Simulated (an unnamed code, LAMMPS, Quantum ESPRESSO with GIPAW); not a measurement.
# What 43Ca and 29Si NMR sees in a model phosphosilicate glass

The model is a phosphosilicate glass of 26 atoms, P2Si3Ca2Na4O15, relaxed by DFT.

```xyz
26
Lattice="7.3742 0.2453 0.6110 0.2453 7.1345 -0.2136 0.6110 -0.2136 7.1418" Properties=species:S:1:pos:R:3 pbc="T T T"
P     6.0335    0.9190    3.7331
P     1.6606    6.3804    6.0557
Si    1.4006    1.3916    4.1160
Si    2.7088    3.2776    2.2010
Si    7.2207    4.1245    6.0817
Ca    6.1865    4.4461    2.7170
Ca    5.7996    1.6159    7.6165
Na    4.1490    3.0422    4.8953
Na    2.1559    5.9935    1.9552
Na    4.4755    6.1162    4.8798
Na    0.9274    2.4159    0.2723
O     3.1627    2.6070    0.7754
O    -0.1742    0.3440   -0.1215
O     0.8375    2.5577    5.0758
O     5.8308    6.7155    2.9548
O     6.8449    3.7226    7.5967
O     6.0215    4.3695    5.0644
O     1.1700    3.8270    2.1022
O     5.5324    1.1301    5.1841
O     0.9210    5.1820    5.3493
O     5.7143    2.0923    2.7948
O     2.8978    5.9092    6.7840
O     2.0145    0.1272    5.0295
O     2.6797    1.8946    3.2807
O     7.6745    0.8716    3.7732
O     3.7216    4.3518    2.8920
```

Atoms are numbered through the whole cell, in this order.

```
atom  surroundings         further  mean bond (Å)  bridge angle (°)
 Si3            Q4  next 2 P, 2 Si          1.635               136
 Si4            Q1       next 1 Si          1.665               125
 Si5            Q2  next 1 P, 1 Si          1.649               152
 Ca6         Ca[6]               -          2.374                 -
 Ca7         Ca[5]               -          2.359                 -
```

Q: Estimate the NMR parameters of these atoms (PBE; GIPAW shieldings, PAW field gradients).

Reference lines, from the same functional and files: 29Si: δ = (307.6 − σ) / 1.246, zero at TMS, fitted to 11 measured sites in Al2Si2O5(OH)4, Al2SiO5, BaSiO3, Li2Si2O5, LiAlSi2O6, Mg3Si4O10(OH)2, Na2Si2O5, SiO2 and SrLi2SiO4 and others, with a scatter of 1.4 ppm (standard error over the points kept). Those crystals were relaxed in atoms and cell by the unnamed code on the PAW set used for this model (soft_1). The σ that goes into the line is σ_iso plus the shape term of a spherical sample, 7.2 ppm here. No line is used for 43Ca: fewer than four measured compounds were at hand. The silicon line rests on four-coordinate oxides alone.

σ_iso holds no macroscopic shape term. C_Q is for 43Ca.

```
atom  σ_iso (ppm)  span (ppm)  δ_iso (ppm)  C_Q (MHz)   η_Q
 Si3        423.6        64.3        -98.9          -     -
 Si4        390.9       122.1        -72.6          -     -
 Si5        418.0       167.8        -94.3          -     -
 Ca6         1089          54            -       1.94  0.49
 Ca7         1084         138            -       5.41  0.64
```

The mean 29Si shift doesn't fall clearly at every step from Q1 to Q4 here (-21.7 and -2.3 ppm per bridge), as the usual order would have it; the classes hold few atoms. A cell this small, quenched at 20 K/ps, samples local units but gives no reliable shares of them. Strain and the lack of motion tend to raise the couplings of tetrahedral and modifier sites above measured ones. The k mesh (2×2×2, shifted) is coarse and was not converged for this cell.

Wall times in the study that this comes from, which may hold more runs than are used here (PBE, Na4Ca2Si3P2O15, 26 atoms, k-mesh 2×2×2), on shared hosts:

| program | run | cutoff | hardware | wall time |
| --- | --- | --- | --- | --- |
| unnamed code | SCF and fields at the nuclei | 420 eV | 4 threads of Arm Neoverse V1 | 10 s |

Each time is that of one step. Some steps read the files of earlier runs, which need not all be listed here.

[Logs are printed without paths, hosts, clocks, repeated set-up lines and the standing remarks that a program may print on its own settings, such as how far it seeks lower states.]

[Hosts, paths, dates, database ids (printed as entryN), source tags and the programs' standing remarks are cut or masked in the printed files.]

[Where a shifted k mesh is named, it is that of the shielding runs; field gradients and relaxations by the unnamed code can have run on the unshifted mesh.]

[This study's Quantum ESPRESSO runs used a patched development version (8.0dev).]
